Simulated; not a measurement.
## Simulated STM of Ru(0001)-(2x1)-Li, fcc site

What would an STM show on Ru(0001)-(2x1)-Li, fcc site at several biases?

Method: plane-wave DFT, PBE, built-in PAW, in the first sound run; inputs show where later runs differ.

### 1. Starting point

The cell holds 9 atoms: 8 Ru and 1 Li. Cell: a = 5.400 Å, b = 2.700 Å, c = 25.734 Å, α = 90.0°, β = 90.0°, γ = 60.0°. Vacuum lies along c.

Coordinates:

```cif
data_structure
_symmetry_space_group_name_H-M 'P 1'
_symmetry_Int_Tables_number 1
_cell_length_a 5.4000
_cell_length_b 2.7000
_cell_length_c 25.7342
_cell_angle_alpha 90.000
_cell_angle_beta 90.000
_cell_angle_gamma 60.000
_cell_volume 324.94
loop_
_atom_site_label
_atom_site_type_symbol
_atom_site_fract_x
_atom_site_fract_y
_atom_site_fract_z
_atom_site_occupancy
Ru1 Ru 0.33333 0.66667 0.33030 1
Ru2 Ru 0.83333 0.66667 0.33030 1
Ru3 Ru 0.00000 0.00000 0.41339 1
Ru4 Ru 0.50000 0.00000 0.41339 1
Ru5 Ru 0.33333 0.66667 0.49649 1
Ru6 Ru 0.83333 0.66667 0.49649 1
Ru7 Ru 0.00000 0.00000 0.57959 1
Ru8 Ru 0.50000 0.00000 0.57959 1
Li9 Li 0.16667 0.33333 0.66970 1
```

### 2. Relaxing the slab

The structure is relaxed first, because levels and dipoles at a surface follow the positions of the outer atoms.

input.yaml

```yaml
crystal:
  lattice:
    - [5.4, 0.0, 0.0]
    - [1.35, 2.3382685902, 0.0]
    - [0.0, 0.0, 25.7342308321]
  atoms:
    - { symbol: Ru, position: [0.33333333, 0.66666667, 0.330299361] }
    - { symbol: Ru, position: [0.83333333, 0.66666667, 0.330299361] }
    - { symbol: Ru, position: [0.0, 0.0, 0.4133949085] }
    - { symbol: Ru, position: [0.5, 0.0, 0.4133949085] }
    - { symbol: Ru, position: [0.33333333, 0.66666667, 0.496490456] }
    - { symbol: Ru, position: [0.83333333, 0.66666667, 0.496490456] }
    - { symbol: Ru, position: [0.0, 0.0, 0.5795860035] }
    - { symbol: Ru, position: [0.5, 0.0, 0.5795860035] }
    - { symbol: Li, position: [0.1666666667, 0.3333333333, 0.669700639] }
kpoints:
  mp_grid: { grid: [6, 12, 1] }
hamiltonian:
  xc: pbe
scf:
  occupations: { method: fermi_dirac, width: 0.1 }
  convergence: { dr2_threshold: 1.0e-08 }
efield:
  axis: 3
  dipole_correction: true
  ramp_position: 0.97
  ramp_width: 0.06
relax:
  f_tol: 0.015
  max_steps: 90
  constraints: [{ sites: [0, 1, 2, 3] }]
output:
  write_potential: true
  write_density: true
  volumetric_format: npy
```

On the command line:

```console
dft run input.yaml --threads 4 --pin off --max-ram 6144MiB --backend cpu --events-out ev --progress --plain --runs-dir out
```

Numbers of over 12 decimals in the logs are rounded to 6 here.

Log:

```text
Engine: dft, aarch64-unknown-linux-gnu
Pseudopotentials: kind: paw
Pseudopotential: Ru, paw, valence charge 16, recommended cutoff 420 eV (normal), Ru.paw
Pseudopotential: Li, paw, valence charge 3, recommended cutoff 420 eV (normal), Li.paw
Functional definition: PBE
  parameter kappa = 0.804
  parameter beta = 0.066725
  exchange = pbe_x(kappa = kappa, mu = beta*pi^2/3)
  correlation = pbe_c(beta = beta)
Crystal: 9 atoms, lattice volume = 324.937 Å³
Basis set: ecut = 420 eV, 6337 PW (Γ), exchange–correlation on 80×40×360 points (8 copies of the dense FFT grid, shifted against one another)
Bands: 79, of which v1, the nominal top of the filled ones, is band 66 counted from 1 (65 counted from 0)
Symmetry: 2 space group operations
Space group: Pm (ITA 6), of the structure as read, at distance tolerance 6.9e-5 Å
k-points: 25 of 72 (time reversal used)
Non-local potential: Ru, projectors of the file, l = 0: 3, l = 1: 2, l = 2: 2, l = 3: 1
Non-local potential: Li, projectors of the file, l = 0: 3, l = 1: 2, l = 2: 1
PAW form: soft (Blöchl's): semilocal exchange-correlation on the pseudo side does not see the compensation charge
PAW one-centre angular grid: Ru, 590 points (default); XC on 64 Gauss nodes
PAW one-centre angular grid: Li, 110 points (default); XC on 64 Gauss nodes
Initial density: superposition of atomic densities (neutral atoms: chi_scale 0, normalization atom), corrected by the library's trained network
Initial wavefunctions: pseudopotential atomic-orbital guess
Functional: x = pbe(κ = 0.804, μ = 0.219515), c = pbe(β = 0.066725)
SCF iter   1: F=—  HF=-47231.040904 eV  |F-HF|=—  |Δ(HF+E_count)|=         —  Δρ=1.48e-2  dr2=1.96e1  ethr=1.77e-3  p=0.250 e·Å  D=1.39e-1 V/Å  ΔV_dip=-3.58 eV  dr2_dipole=1.08e1  V_vac-E_F(+/−)=1.30/4.88 eV  ⟨swp⟩=7.9  Hψ=8505  notcnv=0  defer=1
efield: sawtooth ramp at fractional position 0.9700 (set: `efield.ramp_position`, or a place that a band, a saddle search or an elastic batch's reference lends), width 0.0600; the density the first Hamiltonian is built on has a dipole p = 0.250 e·Å; the dipole correction subtracts the counter field D = 1.39e-1 V/Å, which shifts the + side's vacuum level by -3.58 eV against the − side's; the planar-averaged density in the ramp window peaks in size at 6.1e-6 e/Å³
preconditioner: auto → LDOS  [metal: Δε(μ)=0.020 eV  Ē_g=4.256 eV  σ=0.100 eV  W_gap=0.05  n_scr=54 (ndim 8)  ℏωp=16.6 eV  f_vac=0.571  D(μ)=10.23/eV (n_scr^D=62)  β→1.0]
SCF iter   2: F=—  HF=-47230.689485 eV  |F-HF|=—  |Δ(HF+E_count)|=   3.51e-1  Δρ=5.13e-3  dr2=2.91e-1  ethr=1.77e-3  p=0.204 e·Å  D=1.14e-1 V/Å  ΔV_dip=-2.92 eV  dr2_dipole=7.88e-2  V_vac-E_F(+/−)=2.11/5.03 eV  ⟨swp⟩=2.0  Hψ=2435  notcnv=0  defer=3
SCF iter   3: F=—  HF=-47230.683448 eV  |F-HF|=—  |Δ(HF+E_count)|=   6.04e-3  Δρ=2.54e-3  dr2=4.81e-2  ethr=2.22e-4  p=0.197 e·Å  D=1.10e-1 V/Å  ΔV_dip=-2.83 eV  dr2_dipole=1.68e-2  V_vac-E_F(+/−)=2.27/5.10 eV  ⟨swp⟩=2.1  Hψ=2624  notcnv=0  defer=3
SCF iter   4: F=—  HF=-47230.681110 eV  |F-HF|=—  |Δ(HF+E_count)|=   2.34e-3  Δρ=5.93e-4  dr2=5.15e-3  ethr=3.67e-5  p=0.192 e·Å  D=1.07e-1 V/Å  ΔV_dip=-2.75 eV  dr2_dipole=1.84e-3  V_vac-E_F(+/−)=2.34/5.09 eV  ⟨swp⟩=1.9  Hψ=2657  notcnv=0  defer=3
SCF iter   5: F=—  HF=-47230.681000 eV  |F-HF|=—  |Δ(HF+E_count)|=   1.10e-4  Δρ=2.41e-4  dr2=1.06e-3  ethr=3.93e-6  p=0.189 e·Å  D=1.05e-1 V/Å  ΔV_dip=-2.70 eV  dr2_dipole=1.82e-4  V_vac-E_F(+/−)=2.40/5.10 eV  ⟨swp⟩=2.3  Hψ=2845  notcnv=0  defer=3
SCF iter   6: F=—  HF=-47230.680961 eV  |F-HF|=—  |Δ(HF+E_count)|=   3.86e-5  Δρ=1.27e-4  dr2=2.19e-4  ethr=8.08e-7  p=0.186 e·Å  D=1.03e-1 V/Å  ΔV_dip=-2.66 eV  dr2_dipole=1.21e-6  V_vac-E_F(+/−)=2.44/5.10 eV  ⟨swp⟩=2.7  Hψ=3202  notcnv=0  defer=3
SCF iter   7: F=—  HF=-47230.680953 eV  |F-HF|=—  |Δ(HF+E_count)|=   8.15e-6  Δρ=5.17e-5  dr2=3.24e-5  ethr=1.67e-7  p=0.184 e·Å  D=1.02e-1 V/Å  ΔV_dip=-2.63 eV  dr2_dipole=2.82e-8  V_vac-E_F(+/−)=2.47/5.10 eV  ⟨swp⟩=2.6  Hψ=3062  notcnv=0  defer=3
SCF iter   8: F=—  HF=-47230.680853 eV  |F-HF|=—  |Δ(HF+E_count)|=   1.00e-4  Δρ=2.92e-5  dr2=7.57e-6  ethr=2.47e-8  p=0.183 e·Å  D=1.02e-1 V/Å  ΔV_dip=-2.62 eV  dr2_dipole=5.02e-7  V_vac-E_F(+/−)=2.49/5.10 eV  ⟨swp⟩=2.4  Hψ=3033  notcnv=0  defer=3
SCF iter   9: F=—  HF=-47230.680837 eV  |F-HF|=—  |Δ(HF+E_count)|=   1.60e-5  Δρ=1.02e-5  dr2=1.04e-6  ethr=5.78e-9  p=0.182 e·Å  D=1.01e-1 V/Å  ΔV_dip=-2.61 eV  dr2_dipole=2.84e-8  V_vac-E_F(+/−)=2.49/5.10 eV  ⟨swp⟩=2.4  Hψ=3068  notcnv=0  defer=2
SCF iter  10: F=—  HF=-47230.680838 eV  |F-HF|=—  |Δ(HF+E_count)|=   8.08e-7  Δρ=4.41e-6  dr2=1.28e-7  ethr=7.96e-10  p=0.182 e·Å  D=1.01e-1 V/Å  ΔV_dip=-2.61 eV  dr2_dipole=3.45e-10  V_vac-E_F(+/−)=2.50/5.10 eV  ⟨swp⟩=2.8  Hψ=3379  notcnv=0  defer=2
SCF iter  11: F=—  HF=-47230.680838 eV  |F-HF|=—  |Δ(HF+E_count)|=   1.13e-7  Δρ=1.48e-6  dr2=1.92e-8  ethr=9.75e-11  p=0.182 e·Å  D=1.01e-1 V/Å  ΔV_dip=-2.60 eV  dr2_dipole=4.42e-10  V_vac-E_F(+/−)=2.50/5.10 eV  ⟨swp⟩=2.9  Hψ=3765  notcnv=0  defer=2
SCF iter  12: F=-47230.680838 eV  HF=-47230.680838 eV  |F-HF|=5.34e-9  |Δ(HF+E_count)|=   3.95e-8  Δρ=7.47e-7  dr2=7.14e-9  ethr=7.63e-12  p=0.182 e·Å  D=1.01e-1 V/Å  ΔV_dip=-2.60 eV  dr2_dipole=1.56e-9  V_vac-E_F(+/−)=2.50/5.10 eV  ⟨swp⟩=10.2  Hψ=13873  notcnv=0
SCF 1 converged in 12 iterations: F = -47230.680838 eV  dr2 = 7.14e-9
  greatest PAW one-centre occupation: 1.000 electrons in one spin orbital (limit 2), on the Li atom at site 8 (counted from 0), in its partial waves of l = 0
relax step   1: F+E_penalty+E_count = -47230.68083789 eV  Δ(F+E_penalty+E_count) = +0.000e0 eV  max|allowed force component| = 5.126e-1 eV/Å  Δτ_max = 0.0000 Å  (12 SCF iters, accepted)
Initial density: handed on by an earlier stage of this run
Initial wavefunctions: those handed on with the density
iter 1 solved again at ethr=9.71e-4 eV; its pass at ethr=3.10e-3 eV (dr2=1.27e0 eV) is discarded
SCF iter   1: F=—  HF=-47230.778100 eV  |F-HF|=—  |Δ(HF+E_count)|=         —  Δρ=6.24e-3  dr2=1.45e0  ethr=9.71e-4  p=0.182 e·Å  D=1.01e-1 V/Å  ΔV_dip=-2.60 eV  dr2_dipole=3.63e-1  V_vac-E_F(+/−)=2.53/5.14 eV  ⟨swp⟩=1.0  Hψ=5854  notcnv=0  defer=3
[...]
SCF iter  10: F=-47230.750825 eV  HF=-47230.750825 eV  |F-HF|=9.46e-9  |Δ(HF+E_count)|=   1.95e-8  Δρ=5.23e-7  dr2=1.23e-9  ethr=7.63e-12  p=0.195 e·Å  D=1.09e-1 V/Å  ΔV_dip=-2.80 eV  dr2_dipole=2.00e-12  V_vac-E_F(+/−)=2.30/5.09 eV  ⟨swp⟩=10.1  Hψ=13752  notcnv=0
SCF 3 converged in 10 iterations: F = -47230.750825 eV  dr2 = 1.23e-9
relax step   3: F+E_penalty+E_count = -47230.75082522 eV  Δ(F+E_penalty+E_count) = -6.862e-3 eV  max|allowed force component| = 6.230e-2 eV/Å  Δτ_max = 0.0752 Å  (10 SCF iters, accepted)
[...]
relax step   4: F+E_penalty+E_count = -47230.75382137 eV  Δ(F+E_penalty+E_count) = -2.996e-3 eV  max|allowed force component| = 2.972e-2 eV/Å  Δτ_max = 0.0909 Å  (9 SCF iters, accepted)
[...]
relax step   5: F+E_penalty+E_count = -47230.75480409 eV  Δ(F+E_penalty+E_count) = -9.827e-4 eV  max|allowed force component| = 1.402e-2 eV/Å  Δτ_max = 0.0600 Å  (9 SCF iters, accepted)
[...]
relax step   6: F+E_penalty+E_count = -47230.75510144 eV  Δ(F+E_penalty+E_count) = -2.974e-4 eV  max|allowed force component| = 1.428e-2 eV/Å  Δτ_max = 0.0566 Å  (9 SCF iters, accepted)
SCF iter   1: F=—  HF=-47230.755297 eV  |F-HF|=—  |Δ(HF+E_count)|=         —  Δρ=2.65e-4  dr2=5.02e-4  ethr=4.12e-6  p=0.196 e·Å  D=1.09e-1 V/Å  ΔV_dip=-2.81 eV  dr2_dipole=1.33e-5  V_vac-E_F(+/−)=2.29/5.09 eV  ⟨swp⟩=2.5  Hψ=3474  notcnv=0  defer=3
efield: sawtooth ramp at fractional position 0.9700 (set: `efield.ramp_position`, or a place that a band, a saddle search or an elastic batch's reference lends), width 0.0600; the density the first Hamiltonian is built on has a dipole p = 0.196 e·Å; the dipole correction subtracts the counter field D = 1.09e-1 V/Å, which shifts the + side's vacuum level by -2.81 eV against the − side's; the planar-averaged density in the ramp window peaks in size at 2.8e-6 e/Å³
preconditioner: auto → LDOS  [metal: Δε(μ)=0.011 eV  Ē_g=4.400 eV  σ=0.100 eV  W_gap=0.03  n_scr=54 (ndim 8)  ℏωp=16.6 eV  f_vac=0.575  D(μ)=9.86/eV (n_scr^D=54)  β→1.0]
SCF iter   2: F=—  HF=-47230.755255 eV  |F-HF|=—  |Δ(HF+E_count)|=   4.20e-5  Δρ=1.41e-4  dr2=9.34e-5  ethr=3.83e-7  p=0.196 e·Å  D=1.09e-1 V/Å  ΔV_dip=-2.81 eV  dr2_dipole=8.23e-6  V_vac-E_F(+/−)=2.28/5.09 eV  ⟨swp⟩=2.2  Hψ=3169  notcnv=0  defer=3
SCF iter   3: F=—  HF=-47230.755161 eV  |F-HF|=—  |Δ(HF+E_count)|=   9.43e-5  Δρ=6.19e-5  dr2=2.55e-5  ethr=7.13e-8  p=0.196 e·Å  D=1.09e-1 V/Å  ΔV_dip=-2.81 eV  dr2_dipole=7.46e-7  V_vac-E_F(+/−)=2.29/5.09 eV  ⟨swp⟩=3.0  Hψ=3623  notcnv=0  defer=3
SCF iter   4: F=—  HF=-47230.755154 eV  |F-HF|=—  |Δ(HF+E_count)|=   7.07e-6  Δρ=1.92e-5  dr2=1.70e-6  ethr=1.95e-8  p=0.196 e·Å  D=1.09e-1 V/Å  ΔV_dip=-2.81 eV  dr2_dipole=8.32e-8  V_vac-E_F(+/−)=2.29/5.09 eV  ⟨swp⟩=2.7  Hψ=3167  notcnv=0  defer=3
SCF iter   5: F=—  HF=-47230.755137 eV  |F-HF|=—  |Δ(HF+E_count)|=   1.72e-5  Δρ=4.97e-6  dr2=1.65e-7  ethr=1.30e-9  p=0.196 e·Å  D=1.09e-1 V/Å  ΔV_dip=-2.81 eV  dr2_dipole=7.70e-9  V_vac-E_F(+/−)=2.29/5.09 eV  ⟨swp⟩=3.1  Hψ=3891  notcnv=0  defer=3
SCF iter   6: F=—  HF=-47230.755137 eV  |F-HF|=—  |Δ(HF+E_count)|=   2.11e-7  Δρ=2.24e-6  dr2=3.41e-8  ethr=1.26e-10  p=0.196 e·Å  D=1.09e-1 V/Å  ΔV_dip=-2.81 eV  dr2_dipole=2.04e-12  V_vac-E_F(+/−)=2.29/5.09 eV  ⟨swp⟩=2.7  Hψ=3281  notcnv=0  defer=3
SCF iter   7: F=-47230.755137 eV  HF=-47230.755137 eV  |F-HF|=1.02e-8  |Δ(HF+E_count)|=   4.85e-8  Δρ=1.00e-6  dr2=7.63e-9  ethr=7.63e-12  p=0.196 e·Å  D=1.09e-1 V/Å  ΔV_dip=-2.81 eV  dr2_dipole=2.65e-10  V_vac-E_F(+/−)=2.29/5.09 eV  ⟨swp⟩=10.8  Hψ=14468  notcnv=0
SCF 7 converged in 7 iterations: F = -47230.755137 eV  dr2 = 7.63e-9
relax step   7: F+E_penalty+E_count = -47230.75513705 eV  Δ(F+E_penalty+E_count) = -3.561e-5 eV  max|allowed force component| = 8.862e-3 eV/Å  Δτ_max = 0.0165 Å  (7 SCF iters, accepted)
NSCF: frozen V_eff on 25 k-points
the band table was solved once a step of the walk had ended and its energy, with any forces and stress, was formed, with the checks that follow a solve (8525 applications of the Hamiltonian). They found nothing against the state; the energy, forces and stress were not computed again (output.eigenvalues in the input reference)
WARN: The output density's exchange-correlation potential varies sharply where the density is thin. Do not read a vacuum level from v_tot or v_xc, or from such a field of the output density. On a cell that repeats whose density bears no net charge and no dipole along the vacuum's axis use v_es (v_loc + v_h of the components); under efield.dipole_correction with no amplitude use v_es + v_field, which holds any externa [...]
SCF converged after 7 iterations
Free energy (F): -47230.755137 eV
Harris-Foulkes:  -47230.755137 eV  (|F-HF|=1.02e-8)
Internal energy: -47230.431926 eV  (E = F + TS)
E sigma→0 (E₀):  -47230.593532 eV
Entropy (-TS):   -0.323211 eV (-35.912 meV/atom)
Fermi energy:    5.742289 eV
Dipole field:    D = 0.109163 V/Å  (p = 0.196026 e·Å, saw-weighted, corrected)
Work function:   Φ+ = 2.2849 eV   Φ− = 5.0942 eV
Levels:          The Fermi level and band energies are counted from a zero that moves with the ramp; work functions are not
--- Per-component energies (eV) ---
  E_band       = -2756.257255
  E_kinetic    = 4129.935883
  E_local      = -241936.639064  (includes V_loc(G=0)·N_el)
  E_nonlocal   = 2714.449523
  E_hartree    = 118014.665391
  E_xc         = -1529.937537
  E_vxc        = -1920.481645  (∫ρ·V_xc dr)
  E_paw        = -27707.932898  (= ΣΔE_a)
  E_vpaw       = -1787.773556  (= ΣTr[D̂ρ^β])
  E_aug_tail   = -0.001537  (compensation charges beyond the density's cutoff)
  E_efield     = 0.010699  (sawtooth field / dipole correction)
  E_vefield    = 14.932508  (∫n·V_field dr)
  E_ewald      = 99085.017614
  E_smearing   = -0.323211  (= −TS)
  E_closure    = 0.000000  (closes the sum)
  Σ components = -47230.755137   (vs F -47230.755137, Δ=0.00e0)
--- Forces (eV/Å), atoms counted from 1 ---
  atom   1  Ru     0.01378020    -0.00795600     0.39338330
  atom   2  Ru    -0.01481809     0.00855523     0.40274836
  atom   3  Ru     0.05849439    -0.03377175    -0.39523073
  atom   4  Ru    -0.05991236     0.03459042    -0.39817664
  atom   5  Ru    -0.00061537     0.00035529     0.00301364
  atom   6  Ru     0.00193320    -0.00111614    -0.00222366
  atom   7  Ru     0.00886182    -0.00511637     0.00024151
  atom   8  Ru    -0.00760144     0.00438869    -0.00364349
  atom   9  Li    -0.00010018     0.00005784    -0.00012768
  max |Σ_I F_I| component: 2.22e-5 eV/Å
--- Band table (eV; the first three rows and the last of 25) ---
  k-point 0: bands = [... 62 lower, 4.9316, 5.7503, 5.8861, 5.9169, 5.9184, 6.1168, 6.6290, 6.7167, ... 9 higher]
  k-point 1: bands = [... 62 lower, 4.8692, 5.3120, 5.5284, 5.7449, 5.8559, 5.9319, 6.2308, 6.3258, ... 9 higher]
  k-point 2: bands = [... 62 lower, 4.5364, 4.7702, 4.9758, 5.2048, 5.4036, 5.7552, 5.9875, 6.1339, ... 9 higher]
  k-point 24: bands = [... 62 lower, 5.1299, 5.4312, 5.7095, 5.9227, 5.9934, 6.6174, 6.6958, 7.1386, ... 9 higher]
--- Relaxed structure (7 steps of the walk, 7 accepted, 0 SCFs on fresh bases) ---
  F+E_penalty+E_count = -47230.75513705 eV   max|allowed force component| = 8.862e-3 eV/Å
  atoms:
    - { symbol: Ru, position: [0.333333, 0.66666667, 0.330299361] }
    - { symbol: Ru, position: [0.83333333, 0.66666667, 0.330299361] }
    - { symbol: Ru, position: [0.0, 0.0, 0.413395] }
    - { symbol: Ru, position: [0.5, 0, 0.413395] }
    - { symbol: Ru, position: [0.334275, 0.665725, 0.497318] }
    - { symbol: Ru, position: [0.832226, 0.667774, 0.496279] }
    - { symbol: Ru, position: [-0.00336249, 0.00336249, 0.577565] }
    - { symbol: Ru, position: [0.502569, -0.00256889, 0.579481] }
    - { symbol: Li, position: [0.096368, 0.403632, 0.661200] }
```

Run time: 2.2 min. Hardware: 4 threads of Arm Neoverse V1, shared host; peak memory 1.1 GiB.

The steps of the relaxation:

```csv
step,energy less that of the first step (eV),largest force component (eV/Å)
1,0.0000,0.5126
2,-0.0631,0.1517
3,-0.0700,0.0623
4,-0.0730,0.0297
5,-0.0740,0.0140
6,-0.0743,0.0143
7,-0.0743,0.0089
```

Forces are held to the 2 operations that the run works with; a distortion that breaks them can't arise in this run.

The atoms that moved most (Å):

```csv
atom,dx,dy,dz,length
Li9,-0.285,0.164,-0.219,0.395
Ru7,-0.014,0.008,-0.052,0.054
Ru5,0.004,-0.002,0.021,0.022
Ru8,0.010,-0.006,-0.003,0.012
Ru6,-0.004,0.003,-0.005,0.008
```

Final coordinates:

```cif
data_structure
_symmetry_space_group_name_H-M 'P 1'
_symmetry_Int_Tables_number 1
_cell_length_a 5.4000
_cell_length_b 2.7000
_cell_length_c 25.7342
_cell_angle_alpha 90.000
_cell_angle_beta 90.000
_cell_angle_gamma 60.000
_cell_volume 324.94
loop_
_atom_site_label
_atom_site_type_symbol
_atom_site_fract_x
_atom_site_fract_y
_atom_site_fract_z
_atom_site_occupancy
Ru1 Ru 0.33333 0.66667 0.33030 1
Ru2 Ru 0.83333 0.66667 0.33030 1
Ru3 Ru 0.00000 0.00000 0.41339 1
Ru4 Ru 0.50000 0.00000 0.41339 1
Ru5 Ru 0.33427 0.66573 0.49732 1
Ru6 Ru 0.83223 0.66777 0.49628 1
Ru7 Ru 0.99664 0.00336 0.57756 1
Ru8 Ru 0.50257 0.99743 0.57948 1
Li9 Li 0.09637 0.40363 0.66120 1
```

Numbers from this step:

| Item | Value |
| --- | --- |
| energy at zero smearing | -47230.5935 eV |
| work function, upper face | 2.285 eV |
| work function, lower face | 5.094 eV |
| dipole along the normal | 0.1960 e·Å |
| step between the vacuum levels | -2.809 eV |

The relaxation took 7 steps and lowered the energy by 0.074 eV; the largest force on the free atoms ends at 0.0089 eV/Å.

The work function of the upper face is 2.28 eV.

(Part 1 of 3 ends here.)

[Logs are printed without paths, hosts, clocks, repeated set-up lines and the standing remarks that a program may print on its own settings, such as how far it seeks lower states.]

[Hosts, paths, dates, database ids (printed as entryN), source tags and the programs' standing remarks are cut or masked in the printed files.]
